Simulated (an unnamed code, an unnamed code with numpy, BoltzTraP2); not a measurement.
## NaLaTe2 (invented, CuAu-ordered zincblende type): polar coupling, polarons and model mobilities

Wanted: Fröhlich constants, polaron energies and a first estimate of mobilities in NaLaTe2 (invented, CuAu-ordered zincblende type). The cell was relaxed beforehand at this level; its volume lies 16.9 % under that of the starting entry.

Program: the unnamed code. Level of theory: DFT PBEsol, scalar-relativistic, plane waves, PAW. Results are calculated unless marked as measured.

Most raw output is cut from this account.

## Step 1: Set-up

The structure is tetragonal, space group P-4m2 (No. 115). Conventional cell: a = 5.008 Å, b = 5.008 Å, c = 7.169 Å, α = 90.00°, β = 90.00°, γ = 90.00°. Nearest to Na lie 4 Te at 3.10 Å. Nearest to La lie 4 Te at 3.06 Å. Nearest to Te lie 2 La at 3.06 Å and 2 Na at 3.10 Å. Farther neighbours and most contacts between anions are not listed.

Structure file:

```cif
data_structure
_symmetry_space_group_name_H-M 'P 1'
_symmetry_Int_Tables_number 1
_cell_length_a 5.0085
_cell_length_b 5.0085
_cell_length_c 7.1686
_cell_angle_alpha 90.000
_cell_angle_beta 90.000
_cell_angle_gamma 90.000
_cell_volume 179.82
loop_
_atom_site_label
_atom_site_type_symbol
_atom_site_fract_x
_atom_site_fract_y
_atom_site_fract_z
_atom_site_occupancy
Na1 Na 0.00000 0.00000 0.00000 1
La2 La 0.50000 0.50000 0.50000 1
Te3 Te 0.00000 0.50000 0.25402 1
Te4 Te 0.50000 0.00000 0.74598 1
```

## Step 2: Tight relaxation

The runs that follow take small differences, which need a base closer to rest than an ordinary relaxation gives.

input.yaml

```yaml
crystal:
  lattice:
    - [5.00846144, 0.0, 0.0]
    - [0.0, 5.00846144, 0.0]
    - [0.0, 0.0, 7.1685807815]
  atoms:
    - { symbol: Na, position: [0.0, 0.0, 0.0] }
    - { symbol: La, position: [0.5, 0.5, 0.5] }
    - { symbol: Te, position: [0.0, 0.5, 0.2540236538] }
    - { symbol: Te, position: [0.5, 0.0, 0.7459763462] }
kpoints:
  mp_grid: { grid: [6, 6, 4] }
hamiltonian:
  xc: pbesol
scf:
  occupations: { method: fixed }
output:
  forces: true
  stress: true
  eigenvalues: true
relax:
  adjacent_minimum: "off"
  f_tol: 0.001
  max_steps: 60
  cell: { stress_tol: 0.01 }
```

Launch:

```
$ dft run input.yaml --threads 2 --pin off --max-ram 5120MiB --backend cpu --events-out ev --progress --plain --runs-dir out
```

Wall time 6 s (2 threads of AMD EPYC 9R45, shared host); peak memory 0.56 GiB; 12 s of CPU time.

Little changed from the start: no atom moved by 0.005 Å and no cell edge by 0.1 %.

This step gave:

```yaml
free_energy: -21444.3341 eV
pressure: -0.001718 GPa
energy_per_atom: -5361.0835 eV
volume_per_atom: 44.96 Å³
vbm_k: 0, 0, -0.5
cbm_k: 0, 0, 0
gap_on_the_ground_state_mesh: 2.130 eV
direct_gap_on_the_ground_state_mesh: 2.289 eV
```

## Step 3: Effective masses

Central differences along 13 directions give the curvature at each extremum. Two step lengths are used, which the caption names.

input.yaml, the sections that differ from step 2:

```yaml
scf:
  occupations: { method: gaussian, width: 0.01 }
  n_extra_bands: 10
output:
  eigenvalues: true
  eigenstates:
    kpoints:
      - [0.0, 0.0, 0.0]
      - [0.006376971, 0.0, 0.0]
      - [0.0, 0.006376971, 0.0]
      - [0.0, 0.0, 0.009127321]
      - [0.0045092, 0.0045092, 0.0]
      - [0.0045092, -0.0045092, 0.0]
      - [0.0045092, 0.0, 0.00645399]
      - [0.0045092, 0.0, -0.00645399]
      [... 204 more points cut here ...]
checkpoint:
  read: start.run
  write: ck
  compress: false
  write_wavefunctions: false
  write_every: 100000
# crystal, kpoints, hamiltonian: as in step 2
# relax: removed
```

Wall time 16 s (2 threads); peak memory 0.93 GiB; 31 s of CPU time.

Numbers from this step:

* free energy: -21444.3342 eV
* gap: 2.130 eV
* least direct gap at the extrema: 2.289 eV

Principal masses from central differences at 0.008 and 0.03 1/Å; none where several bands meet, where no mass tensor could be fitted or where the gap at the point is too small for a parabola. Band extrema:

| band | point | k1 | k2 | k3 | valleys in the zone | degeneracy | E - E_VBM (eV) | direct gap there (eV) | m1 (m_e) | m2 (m_e) | m3 (m_e) | DOS mass of one valley (m_e) | conductivity mass (m_e) | non-parabolicity (1/eV) |
| --- | --- | --- | --- | --- | --- | --- | --- | --- | --- | --- | --- | --- | --- | --- |
| conduction | Γ | 0 | 0 | 0 | 1 | 1 | 2.13 | 2.289 | 0.635 | 0.635 | 0.887 | 0.71 | 0.701 | - |
| conduction | Γ-M 0.77 | 0.384 | 0.384 | 0 | 4 | 1 | 2.307 | 2.624 | 0.922 | 1.55 | 1.88 | 1.39 | 1.32 | - |
| valence | Z | 0 | 0 | -0.5 | 1 | 2 | 0 | 2.4 | - | - | - | - | - | - |
| valence | Γ-M 0.68 | 0.3396 | 0.3396 | 0 | 4 | 1 | -0.3077 | 2.63 | 1.98 | 2.64 | 3.08 | 2.52 | 2.48 | - |

The refined gap is 2.130 eV, within a few meV of the value on the ground-state mesh. Spin–orbit coupling is left out, and with these heavy atoms it can move the edges and change the masses.

## Step 4: Deformation potentials

Levels of different cells share no zero. Differences between bands need none; single edges are taken against the potential at the nuclei and a deep semicore band.

This step: DFT PBEsol, scalar-relativistic, plane waves, PAW (unnamed code with numpy post-processing).

This step gave:

```yaml
modulus_for_uniform_scaling_voigt: 18.6 GPa
conduction_volume_potential: 2.272 eV, from the deepest semicore band
valence_volume_potential: 2.475 eV, from the deepest semicore band
longitudinal_constants: 24.3, 24.3, 18.2 GPa, along x, y and z of the run's Cartesian frame, ions relaxed
effective_acoustic_potentials: 2.32, 3.36 eV, electrons and holes, as the scattering model takes them: the volume part, with a shear part where a uniaxial potential or b and d were obtained; below cubic symmetry the r.m.s. over the strain directions that were run, each counted once
bulk_modulus: 17.9 GPa
volume_deformation_potential_of_the_gap: -0.203 eV, dE_gap/dlnV
pressure_coefficient_of_the_gap: 57.8 meV/GPa
```

Central differences at +-0.005; hydro per unit volume strain; mean over a degenerate set; potential at the nuclei: smooth potential under a Gaussian of 0.2 Å, mean over atoms; neither reference gives absolute potentials. Deformation, by row:

| strain | band | point | kx (Å⁻¹) | ky (Å⁻¹) | kz (Å⁻¹) | dE/d(strain), from the electrostatic potential at the nuclei (eV) | the same from the deepest semicore band (eV) | lowest branch less the mean (eV) | highest branch less the mean (eV) |
| --- | --- | --- | --- | --- | --- | --- | --- | --- | --- |
| hydro | conduction | Γ | 0 | 0 | 0 | 0.576 | 2.272 | - | - |
| hydro | conduction | Γ-M 0.77 | -0.482 | -0.482 | 0 | 1.022 | 2.718 | - | - |
| hydro | valence | Z | 0 | 0 | -0.438 | 0.779 | 2.475 | 0 | 0 |
| xx | conduction | Γ | 0 | 0 | 0 | 0.785 | 2.283 | - | - |
| xx | conduction | Γ-M 0.77 | -0.482 | -0.482 | 0 | 0.701 | 2.199 | - | - |
| xx | valence | Z | 0 | 0 | -0.438 | 0.309 | 1.807 | -2.087 | 2.087 |
| zz | conduction | Γ | 0 | 0 | 0 | 0.188 | 2.348 | - | - |
| zz | conduction | Γ-M 0.77 | -0.482 | -0.482 | 0 | 1.659 | 3.819 | - | - |
| zz | valence | Z | 0 | 0 | -0.438 | 1.707 | 3.867 | 0 | 0 |

One per cent more volume, by uniform scaling, moves the gap of 2.13 eV by -2 meV.

## Step 5: Zone-centre phonons and dielectric response

The response to fields and displacements at Γ gives ε∞, the Born charges and the optical modes.

This step: DFT PBEsol, scalar-relativistic, plane waves, PAW (unnamed code).

input.yaml, the sections that differ from step 3:

```yaml
scf:
  occupations: { method: fixed }
output:
  eigenvalues: true
phonons:
  method: dfpt
  dielectric: true
  rigid_motions: translations
# crystal, kpoints, hamiltonian: as in step 3
# checkpoint: removed
```

The job ended after 88 s (2 threads; peak memory 2.2 GiB; 2.9 min of CPU time).

Numbers from this step:

```yaml
free_energy: -21444.3341 eV
point_group: -42m
```

ε∞:

```
5.08 0.00 0.00
0.00 5.08 0.00
0.00 0.00 4.34
```

ε₀ (ions relaxed, fixed cell):

```
7.98 0.00 0.00
0.00 7.98 0.00
0.00 0.00 6.60
```

Born charge (rows field, columns displacement) (e), principal values of the symmetric part by kind of site:

| atom | atoms with these values | low | middle | high | mean |
| --- | --- | --- | --- | --- | --- |
| Na1 | 1 | 0.98 | 0.98 | 1.45 | 1.13 |
| La2 | 1 | 1.94 | 3.38 | 3.38 | 2.90 |
| Te3 | 2 | -3.15 | -1.70 | -1.20 | -2.02 |

In full for Te3:

```
-3.15  0.00  0.00
 0.00 -1.20  0.00
 0.00  0.00 -1.70
```

Transverse modes. Infrared lines, with heights relative to the strongest:

| position (cm⁻¹) | label | IR intensity ((D/A)^2/amu), degenerate modes summed, relative |
| --- | --- | --- |
| 26 | E | 0.1 |
| 102 | A1 | 0.0 |
| 138 | E | 21 |
| 141 | B2 | 47 |
| 144 | E | 100 |
| 151 | B2 | 0.1 |

No LO-TO term; unit eigenvectors of the mass-weighted matrix. The modes at Γ (shares of kinetic energy by element, %):

| mode | frequency (cm⁻¹) | symmetry | Na % | La % | Te % |
| --- | --- | --- | --- | --- | --- |
| 1 | 0.0 | - | 6 | 33 | 61 |
| 2 | 0.0 | - | 6 | 33 | 61 |
| 3 | 0.0 | - | 6 | 33 | 61 |
| 4 | 25.7 | E | 9 | 17 | 74 |
| 5 | 25.7 | E | 9 | 17 | 74 |
| 6 | 102.3 | A1 | 0 | 0 | 100 |
| 7 | 137.9 | E | 85 | 0 | 15 |
| 8 | 137.9 | E | 85 | 0 | 15 |
| 9 | 140.8 | B2 | 60 | 14 | 26 |
| 10 | 144.2 | E | 0 | 50 | 50 |
| 11 | 144.2 | E | 0 | 50 | 50 |
| 12 | 150.8 | B2 | 35 | 53 | 13 |

Displacements in mode 5 (25.7 cm⁻¹), the largest set to 1:
```
Na1  0.96 -0.19  0.00
La2 -0.53  0.10  0.00
Te3 -0.60 -0.20  0.00
Te4  1.00  0.12  0.00
```

Displacements in mode 12 (150.8 cm⁻¹), the largest set to 1:
```
Na1  0.00  0.00 -1.00
La2  0.00  0.00  0.50
Te3  0.00  0.00 -0.18
Te4  0.00  0.00 -0.18
```

The ions raise the dielectric constant from 4.84 to 7.52, as means over the axes. At Γ itself the modes leave out the LO-TO term; with it the longitudinal polar modes lie above their transverse partners.

## Step 6: Polaron and mobility models

The masses and dielectric data now enter closed formulas: Feynman's polaron for polar coupling, and, with the potentials and the stiffness, relaxation times for acoustic, polar and impurity scattering.

This step: DFT PBEsol, scalar-relativistic, plane waves, PAW (unnamed code with numpy post-processing).

This step gave:

- Fröhlich estimate of the gap shift: -84 meV, zero-point, weak-coupling estimate

Parabolic valleys; elastic rates added, polar scattering with in-scattering (Rode's ladder). Electrons at 300 K, model:

| n = N_ionised (cm^-3) | mobility (cm²/Vs) | \|S\| (uV/K) | conductivity (S/cm) | power factor (uW/cm K²) |
| --- | --- | --- | --- | --- |
| 1.00e15 | 35.4 | 1042 | 0.00567 | 0.00616 |
| 1.00e16 | 35.1 | 845 | 0.0563 | 0.0401 |
| 1.00e17 | 33.7 | 651 | 0.539 | 0.228 |
| 1.00e18 | 29.5 | 465 | 4.73 | 1.02 |
| 1.00e19 | 24.9 | 277 | 39.9 | 3.08 |
| 1.00e20 | 22.4 | 110 | 358 | 4.32 |

Parabolic valleys; elastic rates added, polar scattering with in-scattering (Rode's ladder). Holes at 300 K, model:

| n = N_ionised (cm^-3) | mobility (cm²/Vs) | \|S\| (uV/K) | conductivity (S/cm) | power factor (uW/cm K²) |
| --- | --- | --- | --- | --- |
| 1.00e15 | 8.91 | 1194 | 0.00143 | 0.00203 |
| 1.00e16 | 8.87 | 996 | 0.0142 | 0.0141 |
| 1.00e17 | 8.68 | 800 | 0.139 | 0.0889 |
| 1.00e18 | 7.95 | 610 | 1.27 | 0.473 |
| 1.00e19 | 6.76 | 422 | 10.8 | 1.93 |
| 1.00e20 | 6.32 | 225 | 101 | 5.11 |

Isotropic Froehlich model, one effective LO mode; binding, v, w, mass and radius near 0 K, while the mobility takes v and w at 300 K. Polarons, by row:

| carrier | Froehlich alpha | alpha hw (meV) | Feynman binding energy (meV) | v | w | model mass v²/w² (band masses) | radius (Å) | Hellwarth mobility at 300 K (cm²/Vs) |
| --- | --- | --- | --- | --- | --- | --- | --- | --- |
| electron | 1.55 | 33.9 | 34.8 | 3.13 | 2.74 | 1.31 | 31.6 | 27.4 |
| hole | 2.29 | 50.1 | 52 | 3.25 | 2.62 | 1.53 | 17.3 | 7.44 |

300 K, model. The mobility by carriers; values in cm²/Vs:

| carriers (cm^-3) | electron, mobility | hole, mobility |
| --- | --- | --- |
| 1.0e15 | 35.4 | 8.91 |
| 1.0e16 | 35.1 | 8.87 |
| 1.0e17 | 33.7 | 8.68 |
| 1.0e18 | 29.5 | 7.95 |
| 1.0e19 | 24.9 | 6.76 |
| 1.0e20 | 22.4 | 6.32 |

Models at n = N_ionised = 1e16 cm^-3; no intervalley or optical deformation scattering. The electron mobility by temperature; values in cm²/Vs:

| temperature (K) | Hellwarth polaron | acoustic | polar optical | impurity | total |
| --- | --- | --- | --- | --- | --- |
| 100 | 96.1 | 3120 | 281 | 3970 | 210 |
| 150 | 51.5 | 1700 | 101 | 6360 | 88.8 |
| 200 | 37.8 | 1100 | 60.9 | 8990 | 55.8 |
| 300 | 27.4 | 601 | 38 | 14800 | 35.1 |
| 400 | 22.9 | 390 | 30.4 | 21200 | 27.6 |
| 500 | 20.3 | 279 | 26.4 | 28200 | 23.4 |
| 700 | 17.1 | 169 | 21.9 | 43400 | 18.6 |

Models at n = N_ionised = 1e16 cm^-3; no intervalley or optical deformation scattering. The hole mobility by temperature; values in cm²/Vs:

| temperature (K) | Hellwarth polaron | acoustic | polar optical | impurity | total |
| --- | --- | --- | --- | --- | --- |
| 100 | 24.9 | 211 | 87.2 | 2360 | 53.9 |
| 150 | 13.4 | 115 | 31.3 | 3840 | 23.4 |
| 200 | 10 | 74.8 | 18.9 | 5470 | 14.7 |
| 300 | 7.44 | 40.7 | 11.8 | 9110 | 8.87 |
| 400 | 6.32 | 26.4 | 9.41 | 13100 | 6.62 |
| 500 | 5.65 | 18.9 | 8.18 | 17500 | 5.36 |
| 700 | 4.85 | 11.4 | 6.8 | 27100 | 3.91 |

Formulas: α = (e²/4πε₀ħ)(1/ε∞ − 1/ε₀)√(m/2ħω) with the density-of-states mass of one valley; Feynman's variational v and w at temperature (Ōsaka), with Hellwarth's mobility on the conductivity mass; acoustic rate ∝ D² kT g(E)/C; Brooks–Herring impurities; elastic rates added at each energy, and the polar term solved with its in-scattering on Rode's ladder of energies E ± ħω; hydrogenic level 13.6 eV · m/ε₀² on the conductivity mass. The relaxation-time rows were computed again from the same inputs, since a first pass had left out the in-scattering and read low.

The models took:

| Property | Result |
| --- | --- |
| masses from | DFT PBEsol, scalar-relativistic, plane waves, PAW  |
| coupling from | DFT PBEsol, scalar-relativistic, plane waves, PAW  |
| ε∞ | 4.837  |
| ε static | 7.523  |
| LO energy | 21.86 meV, effective (Hellwarth-Biaggio B) |
| longitudinal modulus | 22.2 GPa |
| potential reference | deepest semicore band  |
| electron DOS mass | 0.71 m_e, one valley and band |
| electron conductivity mass | 0.701 m_e |
| electron valleys or bands | 1  |
| electron deformation potential | 2.32 eV (0.5 at least) |
| hole DOS mass | 1.55 m_e, one valley and band |
| hole conductivity mass | 1.53 m_e |
| hole valleys or bands | 2  |
| hole deformation potential | 3.36 eV (0.5 at least) |

## Step 7: Summary of results

```yaml
electron_polaron: α = 1.55, binding 34.8 meV, Hellwarth mobility (polar modes) 27.4 cm²/Vs at 300 K
hole_polaron: α = 2.29, binding 52 meV, Hellwarth mobility (polar modes) 7.44 cm²/Vs at 300 K
electron_mobility_model_300_k_1e17_cm_minus3: 33.7 cm²/Vs
hole_mobility_model_300_k_1e17_cm_minus3: 8.68 cm²/Vs
froehlich_estimate_of_the_gap_shift: -84 meV, zero-point, weak-coupling estimate
```

**Reading.** The relaxation-time mobilities include in-scattering, computed again from the inputs after a first pass without it. Both carriers couple with intermediate strength, and form large polarons of raised mass. The continuum model cannot tell whether a carrier traps itself on a few atoms, as holes do in many halides and oxides. Two models stand side by side: the polaron model dresses the carrier and counts polar modes alone, while the relaxation-time model keeps the bare mass and adds acoustic and impurity scattering, so their mobilities need not agree. Hellwarth's formula also reads low where kT is well under the phonon energy, by about 3kT/2ħω. For electrons at 300 K and 1e16 cm⁻³ the polar optical scattering limits the model's mobility. For holes at 300 K and 1e16 cm⁻³ the polar optical scattering limits the model's mobility. The pressure coefficient in the table follows from the strain along each axis, since pressure strains this cell unevenly. These are closed-form models on parabolic, isotropic bands, good for trends. They leave out intervalley, optical deformation and piezoelectric scattering, so where polar coupling is weak the mobilities can be several times too high, for holes up to ten times. Semilocal functionals usually give gaps that are too small, and light masses that are too light along with them. Spin–orbit coupling is left out, which can shift and split bands of the heavier elements. The structure was built on a prototype and is not known to exist; its stability against other structures was not tested. Below cubic symmetry pressure strains the axes unequally, so the pressure coefficient is built from the potentials along the axes and differs from −a/B.

[Launcher and loader lines and one remark on files are left out of these logs.]

[Logs are printed without paths, hosts, clocks, repeated set-up lines and the standing remarks that a program may print on its own settings, such as how far it seeks lower states.]

[Hosts, paths, dates, database ids (printed as entryN), source tags and the programs' standing remarks are cut or masked in the printed files.]
